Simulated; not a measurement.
# 3-layer 2H-TaSeTe (2H stacking) in a perpendicular field, part 2 of 3

Wanted: the out-of-plane response of the 3-layer 2H-TaSeTe (2H stacking). A positive field points along +c.

Plane-wave DFT, r2SCAN-D4, built-in PAW.

So far. Step 2 (Relaxation): The lattice constant a goes from 3.722 to 3.578 Å.

**3. Atoms held, field 0**

A sawtooth potential applies the field, turning back in the middle of the vacuum. With the dipole correction the typed value is the field outside the slab. The induced dipole is small, so the SCF threshold is tight.

The cell differs from the one that the last finished run ended in (c 66.022 → 35.204 Å).

File input.yaml:

```yaml
crystal:
  lattice:
    - [3.5776964911, 0.0, 0.0]
    - [-1.7888482455, 3.0983760483, 0.0]
    - [0.0, 0.0, 35.2042264006]
  atoms:
    - { symbol: Te, position: [0.3333333333, 0.6666666667, 0.2556511226] }
    - { symbol: Ta, position: [0.0, 0.0, 0.3094694708], spin: 0.38 }
    - { symbol: Se, position: [0.3333333333, 0.6666666667, 0.3542327384], spin: 0.02 }
    - { symbol: Te, position: [0.0, 0.0, 0.4506227496] }
    - { symbol: Ta, position: [0.3333333333, 0.6666666667, 0.5044131313], spin: 0.38 }
    - { symbol: Se, position: [0.0, 0.0, 0.5492490275], spin: 0.02 }
    - { symbol: Te, position: [0.3333333333, 0.6666666667, 0.6456264355] }
    - { symbol: Ta, position: [0.0, 0.0, 0.6994683474], spin: 0.4 }
    - { symbol: Se, position: [0.3333333333, 0.6666666667, 0.7443488774], spin: 0.03 }
magnetization:
  spin_polarized: true
kpoints:
  mp_grid: { grid: [12, 12, 1] }
  band_path:
    path: [[0, 0, 0], [0.5, 0, 0], [0.33333333, 0.33333333, 0], [0, 0, 0]]
    npoints: 16
hamiltonian:
  xc: r2scan
  dispersion: d4
scf:
  occupations: { method: fermi_dirac, width: 0.05 }
  convergence: { dr2_threshold: 1.0e-10 }
efield:
  axis: 3
  dipole_correction: true
  ramp_position: 0.97
  ramp_width: 0.06
  amplitude: 0
output:
  dos: { projected: true, e_range: [-6, 5] }
  bader: true
  write_potential: true
  write_density: true
  volumetric_format: npy
  elf: true
```

Started as:

```console
$ dft run input.yaml --threads 4 --pin off --max-ram 12288MiB --backend cpu --events-out ev --progress --plain --runs-dir out
```

Numbers of over 12 decimals in the logs are rounded to 6 here.

Log:

```text
[...]
Crystal: 9 atoms, lattice volume = 390.241 Å³
Basis set: ecut = 500 eV, 10029 PW (Γ), exchange–correlation on 108×108×1080 points (64 copies of the dense FFT grid, shifted against one another)
Bands: 82, of which v1, the nominal top of the filled ones, is band 68 counted from 1 (67 counted from 0)
Symmetry: 6 space group operations
k-points: 19 of 144 (time reversal used)
[...]
Starting moments: Σ|m| = 1.23 μB on 6 of 9 sites
[...]
SCF iter   1: F=—  HF=-67258.033776 eV  |F-HF|=—  |Δ(HF+E_count)|=         —  Δρ=1.16e-2 (↑1.16e-2 ↓1.15e-2)  dr2=2.44e0  dr2_τ=2.80e-2  dr2_m=8.42e-3  M=0.960 μB ∫|m|=1.032 μB  β_m=1.00  ethr=2.03e-3  p=-0.000 e·Å  D=-2.87e-7 V/Å  ΔV_dip=0.00 eV  dr2_dipole=3.86e-2  V_vac-E_F(+/−)=6.14/6.14 eV  ⟨swp⟩=3.0  Hψ=18570  notcnv=0
[...]
efield: sawtooth ramp at fractional position 0.9700 (set: `efield.ramp_position`, or a place that a band, a saddle search or an elastic batch's reference lends), width 0.0600; the density the first Hamiltonian is built on has a dipole p = -0.000 e·Å; the dipole correction subtracts the counter field D = -2.87e-7 V/Å, which shifts the + side's vacuum level by +0.00 eV against the − side's; the planar-averaged density in the ramp window peaks in size at 2.3e-6 e/Å³
[...]
SCF iter   2: F=—  HF=-67256.405419 eV  |F-HF|=—  |Δ(HF+E_count)|=    1.63e0  Δρ=7.98e-3 (↑7.79e-3 ↓7.98e-3)  dr2=1.46e0  dr2_τ=1.68e-2  dr2_m=9.99e-4  M=1.084 μB ∫|m|=1.138 μB  β_m=1.00  ethr=1.80e-3  p=-0.018 e·Å  D=-8.20e-3 V/Å  ΔV_dip=0.29 eV  dr2_dipole=4.33e-1  V_vac-E_F(+/−)=5.63/5.34 eV  ⟨swp⟩=3.3  Hψ=5584  notcnv=0  κ⁻¹=1.0e0(r=1)
[...]
SCF iter  21: F=-67258.749966 eV  HF=-67258.749966 eV  |F-HF|=3.93e-10  |Δ(HF+E_count)|=  1.46e-11  Δρ=6.22e-8 (↑5.92e-8 ↓6.22e-8)  dr2=4.00e-11  dr2_τ=4.60e-13  dr2_m=4.07e-12  M=2.310 μB ∫|m|=2.462 μB  ethr=1.00e-12  p=-0.019 e·Å  D=-8.78e-3 V/Å  ΔV_dip=0.31 eV  dr2_dipole=3.20e-12  V_vac-E_F(+/−)=5.28/4.97 eV  ⟨swp⟩=11.0  Hψ=11172  notcnv=0
SCF 1 converged in 21 iterations: F = -67258.749966 eV  dr2 = 4.00e-11
[...]
this state was not tested for a lower state beside it, because the mixer in use, unlike msr1, does not test its closes by its own steps (another_mixer; see scf.mixing.algorithm and scf.lower_state_search)
NSCF: frozen V_eff on 49 k-points
efield: sawtooth ramp at fractional position 0.9700 (kept from the solve that this one continues, or follows in the run), width 0.0600; the density the first Hamiltonian is built on has a dipole p = -0.019 e·Å; the dipole correction subtracts the counter field D = -8.78e-3 V/Å, which shifts the + side's vacuum level by +0.31 eV against the − side's; the planar-averaged density in the ramp window peaks in size at 1.9e-6 e/Å³
SCF converged after 21 iterations
Magnetization: 2.3103 μB (68.6551 up, 66.3449 down)
Absolute magnetization: 2.4674 μB (∫|ρ↑−ρ↓|, with the PAW one-centre terms)
[...]
Per-site moments (μB) at R_I (Å): [(0.000425708, 1.156198), (0.377420, 1.071703), (0.021612, 1.071703), (-0.000999746, 1.155924), (0.383405, 1.072343), (0.021255, 1.072343), (-0.00192163, 1.156429), (0.403071, 1.072737), (0.028008, 1.072737)]
Free energy (F): -67258.749966 eV
[...]
Internal energy: -67258.720856 eV  (E = F + TS)
E sigma→0 (E₀):  -67258.735411 eV
Entropy (-TS):   -0.029111 eV (-3.235 meV/atom)
Fermi energy:    4.198790 eV
Dipole field:    D = -0.008780 V/Å  (p = -0.018934 e·Å, saw-weighted, corrected)
Work function:   Φ+ = 5.2801 eV   Φ− = 4.9710 eV
Levels:          The Fermi level and band energies are counted from a zero that moves with the ramp; work functions are not
[...]
--- Band table (eV; the first three rows and the last of 38) ---
  k-point 0 ↑: bands = [... 64 lower, 3.3888, 3.3888, 4.3812, 4.6907, 4.8963, 7.0970, 7.0970, 7.1071, ... 10 higher]
  k-point 1 ↑: bands = [... 64 lower, 3.2756, 3.2845, 4.3359, 4.5678, 4.7117, 6.9702, 6.9996, 7.0266, ... 10 higher]
  k-point 2 ↑: bands = [... 64 lower, 3.0644, 3.1608, 4.1056, 4.1803, 4.2123, 6.4703, 6.6003, 6.7311, ... 10 higher]
  k-point 18 ↓: bands = [... 64 lower, 2.4023, 2.4402, 4.9927, 5.0566, 5.1163, 6.4668, 6.4851, 6.5262, ... 10 higher]
--- Bader charges: 9 sites ---
  site symbol  charge [e]  shift [e]    m [muB]
     0     Te     -0.6152     0.0010     0.0524
     1     Ta      1.4742     0.0038     0.5873
     2     Se     -0.8796     0.0028     0.1077
     3     Te     -0.5942     0.0009     0.0539
     4     Ta      1.4721     0.0037     0.5964
     5     Se     -0.8785     0.0028     0.1080
     6     Te     -0.5954     0.0009     0.0562
     7     Ta      1.4793     0.0039     0.6260
     8     Se     -0.8627     0.0029     0.1223
  estimated error of the sums over rays = 8.4e-4 e
```

The job ended after 3.5 min (4 threads of Arm Neoverse V2, shared host; peak memory 3 GiB; 14 min of CPU time).

This step gave:

```yaml
energy_at_zero_smearing: -67258.7354 eV
work_function_upper_face: 5.280 eV
work_function_lower_face: 4.971 eV
dipole_along_the_normal: -0.01893 e·Å
step_between_the_vacuum_levels: 0.3091 eV
```

Running mean over a fixed 2.7 Å (it still follows the layers) of the planar mean; the ramp of the sawtooth is left out. Table of electron's electrostatic potential energy less the Fermi level by z:

z (Å), electron's electrostatic potential energy less the Fermi level (eV) and a bar from the least value:
```
        4       4.97 #############################
        5       4.97 #############################
        6       4.89 #############################
        7       3.64 ##########################
        8       1.47 #####################
        9      -1.87 ##############
       10      -6.16 ####
       11      -7.82 
       12      -6.21 ####
       13      -0.66 ################
       14       1.28 #####################
       15       1.00 ####################
       16      -2.49 ############
       17      -6.51 ###
       18      -7.77 
       19      -5.42 #####
       20      -0.15 ##################
       21       1.32 #####################
       22       0.61 ###################
       23      -3.15 ###########
       24      -6.85 ##
       25      -7.70 
       26      -4.54 ########
       27       0.63 ###################
       28       3.92 ###########################
       29       5.21 ##############################
       30       5.28 ##############################
       31       5.28 ##############################
```

The density of states has structure finer than the step of the table below, so its rows give means over 0.25 eV, whole bins alone (the curve runs from -6 to 1.99 eV). Peaks (eV: height): total -4.680: 12.6, -3.960: 12.8, -3.740: 10.9, -3.550: 9.22, -2.970: 12.0, -2.310: 9.90, -1.730: 16.1; up -4.730: 7.21, -3.960: 7.90, -2.970: 6.44, -2.580: 6.02, -1.860: 7.07, -1.750: 8.28, -0.460: 7.44; down -4.680: 7.38, -3.770: 6.44, -3.550: 7.12, -2.310: 8.48, -1.780: 6.30, -1.730: 8.61, -1.670: 7.41.

The density of states by energy, zero at the Fermi level; means over each step; values in states/eV a cell:

| energy (eV) | total | up | down |
| --- | --- | --- | --- |
| -5.75 | 3.09 | 2.01 | 1.09 |
| -5.50 | 4.79 | 2.80 | 1.99 |
| -5.25 | 6.54 | 3.62 | 2.92 |
| -5.00 | 5.33 | 1.80 | 3.53 |
| -4.75 | 8.60 | 4.43 | 4.17 |
| -4.50 | 7.86 | 3.91 | 3.95 |
| -4.25 | 5.12 | 2.82 | 2.30 |
| -4.00 | 8.07 | 4.46 | 3.62 |
| -3.75 | 8.30 | 3.47 | 4.82 |
| -3.50 | 5.48 | 2.20 | 3.28 |
| -3.25 | 6.27 | 3.43 | 2.84 |
| -3.00 | 10.6 | 5.73 | 4.88 |
| -2.75 | 8.86 | 4.16 | 4.70 |
| -2.50 | 7.07 | 3.62 | 3.44 |
| -2.25 | 4.57 | 1.48 | 3.09 |
| -2.00 | 3.84 | 2.07 | 1.77 |
| -1.75 | 12.6 | 6.83 | 5.74 |
| -1.50 | 9.36 | 4.49 | 4.88 |
| -1.25 | 7.94 | 4.25 | 3.70 |
| -1.00 | 6.67 | 2.89 | 3.78 |
| -0.75 | 3.81 | 2.05 | 1.76 |
| -0.50 | 4.97 | 4.90 | 0.0721 |
| -0.25 | 3.10 | 2.87 | 0.228 |
| 0.00 | 3.55 | 1.28 | 2.28 |
| 0.25 | 4.94 | 0.453 | 4.48 |
| 0.50 | 2.97 | 0.217 | 2.75 |
| 0.75 | 1.60 | 0.0132 | 1.59 |
| 1.00 | 0.418 | 0 | 0.418 |
| 1.25 | 0.136 | 0 | 0.136 |
| 1.50 | 0.179 | 0.179 | 6.5e-4 |
| 1.75 | 1.54 | 1.54 | 0 |

Projected DOS per atom over height of the atomic layer and energy from the Fermi level. Layers: Te Ta Se Te Ta Se Te Ta Se from below.

Values in states/eV, 22 rows by 9 columns, each cell a mean:
```
0.12 0.53 0.06 0.13 0.58 0.06 0.12 0.51 0.04
0.00 0.05 0.00 0.00 0.05 0.00 0.00 0.05 0.00
0.00 0.07 0.02 0.01 0.07 0.02 0.01 0.08 0.02
0.03 0.39 0.06 0.04 0.42 0.07 0.04 0.48 0.07
0.10 1.08 0.17 0.11 1.10 0.16 0.11 1.14 0.16
0.09 0.93 0.18 0.09 0.89 0.18 0.08 0.82 0.19
0.18 0.97 0.21 0.18 0.98 0.21 0.19 1.00 0.23
0.33 0.73 0.17 0.39 0.74 0.20 0.41 0.75 0.20
1.14 0.86 0.30 1.23 0.83 0.37 1.22 0.79 0.36
1.45 0.65 0.67 1.52 0.72 0.71 1.65 0.71 0.84
1.81 0.70 1.10 1.57 0.68 0.93 1.43 0.61 0.86
0.53 0.34 0.35 0.46 0.37 0.36 0.50 0.44 0.46
0.58 0.83 0.96 0.58 0.83 0.99 0.57 0.89 1.02
0.76 1.07 1.52 0.80 1.06 1.59 0.78 1.05 1.61
0.66 0.55 0.98 0.58 0.50 0.91 0.54 0.46 0.89
0.64 0.52 0.89 0.73 0.61 1.04 0.76 0.68 1.14
0.84 0.73 1.15 0.73 0.69 1.12 0.76 0.71 1.22
0.75 0.56 0.90 0.64 0.49 0.80 0.66 0.52 0.77
0.87 0.72 1.05 0.94 0.74 1.09 0.85 0.74 1.01
0.49 0.61 0.87 0.53 0.58 0.82 0.61 0.61 0.74
0.50 0.54 0.74 0.55 0.53 0.71 0.55 0.49 0.57
0.27 0.25 0.34 0.29 0.25 0.33 0.27 0.21 0.23
```
Columns: height of the atomic layer (Å) from 9 to 26.2 (not evenly spaced); rows upwards: energy from the Fermi level (eV) from -5.96 to 1.96.

Projected DOS per atom, spin up over height of the atomic layer and energy from the Fermi level. Layers: Te Ta Se Te Ta Se Te Ta Se from below.

Ten even steps from '_' (0.00 states/eV) to '@' (0.99 states/eV), each cell a mean:
```
..++__..++__..++__
__________________
__________________
__________________
__________________
__::____--____--__
..@@::..@@::..@@::
..++....++....++..
====..++==..++==..
**--::##==--##==--
@@==++%%====%%--==
::....::..__::....
::====::====::++++
--++##--++##--++##
----++--::++::::==
::::----::==--::==
====**----++====##
----==::::----::==
==--++++==++==--==
..::--..::--::----
::--==----==------
....::....::......
```
Columns: height of the atomic layer (Å) from 9 to 26.2 (not evenly spaced); rows upwards: energy from the Fermi level (eV) from -5.96 to 1.96.

Projected DOS per atom, spin down over height of the atomic layer and energy from the Fermi level. Layers: Te Ta Se Te Ta Se Te Ta Se from below.

Values in states/eV, 22 rows by 9 columns, each cell a mean:
```
0.00 0.00 0.00 0.00 0.00 0.00 0.00 0.00 0.00
0.00 0.00 0.00 0.00 0.01 0.00 0.00 0.00 0.00
0.00 0.07 0.02 0.01 0.07 0.02 0.01 0.08 0.02
0.03 0.39 0.06 0.03 0.41 0.06 0.04 0.48 0.07
0.09 1.00 0.13 0.10 1.03 0.13 0.10 1.09 0.15
0.06 0.64 0.11 0.06 0.59 0.10 0.04 0.49 0.09
0.00 0.02 0.00 0.00 0.02 0.01 0.00 0.01 0.00
0.19 0.23 0.03 0.23 0.23 0.05 0.25 0.25 0.05
0.66 0.36 0.17 0.70 0.36 0.21 0.70 0.33 0.20
0.77 0.27 0.38 0.80 0.30 0.39 0.89 0.30 0.49
0.82 0.28 0.53 0.71 0.27 0.44 0.61 0.22 0.39
0.27 0.19 0.22 0.24 0.23 0.27 0.26 0.29 0.34
0.30 0.41 0.52 0.30 0.38 0.51 0.29 0.39 0.51
0.39 0.50 0.78 0.41 0.49 0.82 0.39 0.48 0.82
0.32 0.23 0.44 0.28 0.21 0.41 0.26 0.20 0.40
0.38 0.30 0.54 0.40 0.32 0.59 0.46 0.39 0.72
0.42 0.31 0.53 0.35 0.30 0.54 0.32 0.27 0.52
0.37 0.26 0.47 0.38 0.25 0.44 0.35 0.24 0.37
0.44 0.36 0.52 0.42 0.34 0.51 0.44 0.40 0.57
0.30 0.34 0.53 0.35 0.34 0.51 0.37 0.31 0.40
0.22 0.20 0.30 0.24 0.19 0.28 0.25 0.17 0.22
0.08 0.07 0.10 0.10 0.07 0.11 0.07 0.04 0.05
```
Columns: height of the atomic layer (Å) from 9 to 26.2 (not evenly spaced); rows upwards: energy from the Fermi level (eV) from -5.96 to 1.96.

Deep bands are left out, so band numbers here count from the lowest band kept and differ from the log's. Electronic bands along the path, in eV, zero at the Fermi level; # counts the bands kept:

| point | up #17 | up #19 | up #20 | up #21 | down #17 | down #19 | down #20 | down #21 |
| --- | --- | --- | --- | --- | --- | --- | --- | --- |
| Γ | -0.81 | 0.18 | 0.49 | 0.70 | -0.56 | 0.88 | 1.16 | 1.38 |
| halfway | -1.21 | -0.57 | -0.54 | -0.51 | -0.99 | 0.18 | 0.24 | 0.30 |
| M | -1.00 | -0.92 | -0.90 | -0.87 | -0.90 | -0.20 | -0.09 | -0.02 |
| halfway | -1.81 | -0.37 | -0.29 | -0.22 | -1.73 | 0.38 | 0.47 | 0.55 |
| K | -1.87 | -0.02 | 0.05 | 0.12 | -1.80 | 0.79 | 0.86 | 0.92 |
| halfway | -1.31 | -0.44 | -0.43 | -0.42 | -1.18 | 0.26 | 0.29 | 0.34 |
| Γ | -0.81 | 0.18 | 0.49 | 0.70 | -0.56 | 0.88 | 1.16 | 1.38 |

Spin density in the ca plane at fractional y = 0.667, with atoms of Te and Se and Ta within 0.2 Å of it.

Values in units of 1e-2 e/Å³, 5 rows by 16 columns, each cell a mean:
```
 0.0  0.0  0.0  0.0  0.0  0.0  0.0  0.0  2.6  4.6  0.5  0.1  0.0  0.0 -0.2  1.9
 0.0  0.0  0.0  0.0  0.0  0.0  0.0  0.0  2.0  3.0  0.3  0.2  0.0  0.0  0.1  3.0
 0.0  0.0  0.0  0.0  0.0  0.0  0.0 -0.1  0.2  0.3  0.0  0.8  0.1  0.1  1.8  6.3
 0.0  0.0  0.0  0.0  0.0  0.0  0.0 -0.1 -0.3 -0.2  0.0  1.0  0.2  0.1  2.6  7.8
 0.0  0.0  0.0  0.0  0.0  0.0  0.1  0.0  1.3  1.7  0.2  0.4  0.1  0.1  0.5  4.4
```
Columns run along c (16.0 Å, from fractional 0.06 to 0.51 of the cell), rows up along a (3.6 Å). Atoms in or near the plane, at fractional coordinates: Te at (0.26, 0.33), Se at (0.35, 0.33), Ta at (0.50, 0.33).

ELF in the ca plane at fractional y = 0.667, with atoms of Te and Se and Ta within 0.2 Å of it. It is the smooth field of the valence electrons, not physical close to the nuclei.

Ten even steps from '0' (0.00) to '9' (0.85), each cell a mean:
```
00000000000000001234543111123431002687667642
00000000000000000112332122112110003787666653
00000000000000124566665211246664101577667631
00000000000002579875567522588998610245666334
00000000000025899741145523687689940012342377
00000000000136899720024423673159961000121472
00000000000036899730025523675379961001221475
00000000000014799864456523688899830124554357
00000000000001357876676411368887400366677422
```
Columns run along c (16.0 Å, from fractional 0.06 to 0.51 of the cell), rows up along a (3.6 Å). Atoms in or near the plane, at fractional coordinates: Te at (0.26, 0.33), Se at (0.35, 0.33), Ta at (0.50, 0.33).

Valence density in the ca plane at fractional y = 0.667, with atoms of Te and Se and Ta within 0.2 Å of it. It is the smooth field of the valence electrons, not physical close to the nuclei.

Ten steps, logarithmic in the rise over the least value, from '0' (0 e/Å³) to '9' (30 e/Å³), each cell a mean:
```
00000000000000011111111100000000112111111111
00000000000000000111111000000000112111001111
00000000000000111111111111000000111111111111
00000000000012222111111222110000011111232111
00000000000123665211112466310000000113555310
00000000000125787311113799521000000124555410
00000000000124776311112688421000000114555410
00000000000012443211112344210000001112444211
00000000000001121111111111100000111111111111
```
Columns run along c (16.0 Å, from fractional 0.10 to 0.56 of the cell), rows up along a (3.6 Å). Atoms in or near the plane, at fractional coordinates: Te at (0.26, 0.33), Se at (0.35, 0.33), Ta at (0.50, 0.33).

The work function of the upper face is 5.28 eV.

**4. Single point, field 0.03 V/Å**

input.yaml: that of step 3 with these lines changed.

```diff
@@ -33,6 +33,4 @@
   ramp_width: 0.06
-  amplitude: 0
+  amplitude: 0.03
 output:
-  dos: { projected: true, e_range: [-6, 5] }
-  bader: true
   write_potential: true
@@ -40,2 +38 @@
   volumetric_format: npy
-  elf: true
```

Log:

```text
[...]
Crystal: 9 atoms, lattice volume = 390.241 Å³
Basis set: ecut = 500 eV, 10029 PW (Γ), exchange–correlation on 108×108×1080 points (64 copies of the dense FFT grid, shifted against one another)
Bands: 82, of which v1, the nominal top of the filled ones, is band 68 counted from 1 (67 counted from 0)
Symmetry: 6 space group operations
[...]
k-point 1 ↑: bands = [... 64 lower, 3.2745, 3.2832, 4.3371, 4.5670, 4.7106, 6.9698, 6.9988, 7.0258, ... 10 higher]
  k-point 2 ↑: bands = [... 64 lower, 3.0632, 3.1592, 4.1061, 4.1793, 4.2112, 6.4684, 6.5982, 6.7293, ... 10 higher]
  k-point 18 ↓: bands = [... 64 lower, 2.4011, 2.4404, 4.9909, 5.0547, 5.1151, 6.4639, 6.4839, 6.5255, ... 10 higher]
[key lines of the parts left out:]
SCF converged after 21 iterations
Magnetization: 2.3089 μB (68.6544 up, 66.3456 down)
Free energy (F): -67258.749936 eV
Fermi energy:    4.197667 eV
Dipole field:    D = 0.007845 V/Å  (p = 0.016919 e·Å, saw-weighted, corrected)
```

The job ended after 3.2 min (4 threads; peak memory 3 GiB).

The dipole is 0.0169 e·Å, 0.0359 e·Å from its value without field.

**5. Single point, field -0.03 V/Å**

input.yaml: that of step 4 with these lines changed.

```diff
@@ -33,3 +33,3 @@
   ramp_width: 0.06
-  amplitude: 0.03
+  amplitude: -0.03
 output:
```

Log:

```text
[...]
Crystal: 9 atoms, lattice volume = 390.241 Å³
Basis set: ecut = 500 eV, 10029 PW (Γ), exchange–correlation on 108×108×1080 points (64 copies of the dense FFT grid, shifted against one another)
Bands: 82, of which v1, the nominal top of the filled ones, is band 68 counted from 1 (67 counted from 0)
Symmetry: 6 space group operations
[...]
k-point 1 ↑: bands = [... 64 lower, 3.2766, 3.2859, 4.3345, 4.5686, 4.7127, 6.9704, 7.0004, 7.0275, ... 10 higher]
  k-point 2 ↑: bands = [... 64 lower, 3.0656, 3.1624, 4.1049, 4.1812, 4.2134, 6.4721, 6.6023, 6.7329, ... 10 higher]
  k-point 18 ↓: bands = [... 64 lower, 2.4035, 2.4400, 4.9945, 5.0586, 5.1174, 6.4697, 6.4863, 6.5269, ... 10 higher]
[key lines of the parts left out:]
SCF converged after 21 iterations
Magnetization: 2.3116 μB (68.6558 up, 66.3442 down)
Free energy (F): -67258.751072 eV
Fermi energy:    4.199856 eV
Dipole field:    D = -0.025400 V/Å  (p = -0.054778 e·Å, saw-weighted, corrected)
```

It took 3.2 min on 4 threads; peak memory 3 GiB.

The dipole is -0.0548 e·Å, -0.0358 e·Å from its value without field.

**6. Single point, field 0.15 V/Å**

input.yaml: that of step 5 with these lines changed.

```diff
@@ -33,3 +33,3 @@
   ramp_width: 0.06
-  amplitude: -0.03
+  amplitude: 0.15
 output:
```

Log:

```text
[...]
Crystal: 9 atoms, lattice volume = 390.241 Å³
Basis set: ecut = 500 eV, 10029 PW (Γ), exchange–correlation on 108×108×1080 points (64 copies of the dense FFT grid, shifted against one another)
Bands: 82, of which v1, the nominal top of the filled ones, is band 68 counted from 1 (67 counted from 0)
Symmetry: 6 space group operations
[...]
k-point 1 ↑: bands = [... 64 lower, 3.2701, 3.2776, 4.3412, 4.5634, 4.7058, 6.9659, 6.9953, 7.0227, ... 10 higher]
  k-point 2 ↑: bands = [... 64 lower, 3.0583, 3.1524, 4.1072, 4.1753, 4.2066, 6.4594, 6.5891, 6.7220, ... 10 higher]
  k-point 18 ↓: bands = [... 64 lower, 2.3957, 2.4411, 4.9827, 5.0463, 5.1101, 6.4517, 6.4783, 6.5218, ... 10 higher]
[key lines of the parts left out:]
SCF converged after 23 iterations
Magnetization: 2.3031 μB (68.6516 up, 66.3484 down)
Free energy (F): -67258.760572 eV
Fermi energy:    4.192566 eV
Dipole field:    D = 0.074362 V/Å  (p = 0.160369 e·Å, saw-weighted, corrected)
```

It took 3.3 min on 4 threads; peak memory 3 GiB; 13 min of CPU time.

The dipole is 0.160 e·Å, 0.179 e·Å from its value without field.

(Continued in part 3 of 3.)

[Logs are printed without paths, hosts, clocks, repeated set-up lines and the standing remarks that a program may print on its own settings, such as how far it seeks lower states.]

[Hosts, paths, dates, database ids (printed as entryN), source tags and the programs' standing remarks are cut or masked in the printed files.]

[Maps of the electrostatic potential energy from the program leave out the sawtooth potential of an applied field or a dipole correction, so their vacuum need not be flat; planar profiles and work functions include it.]
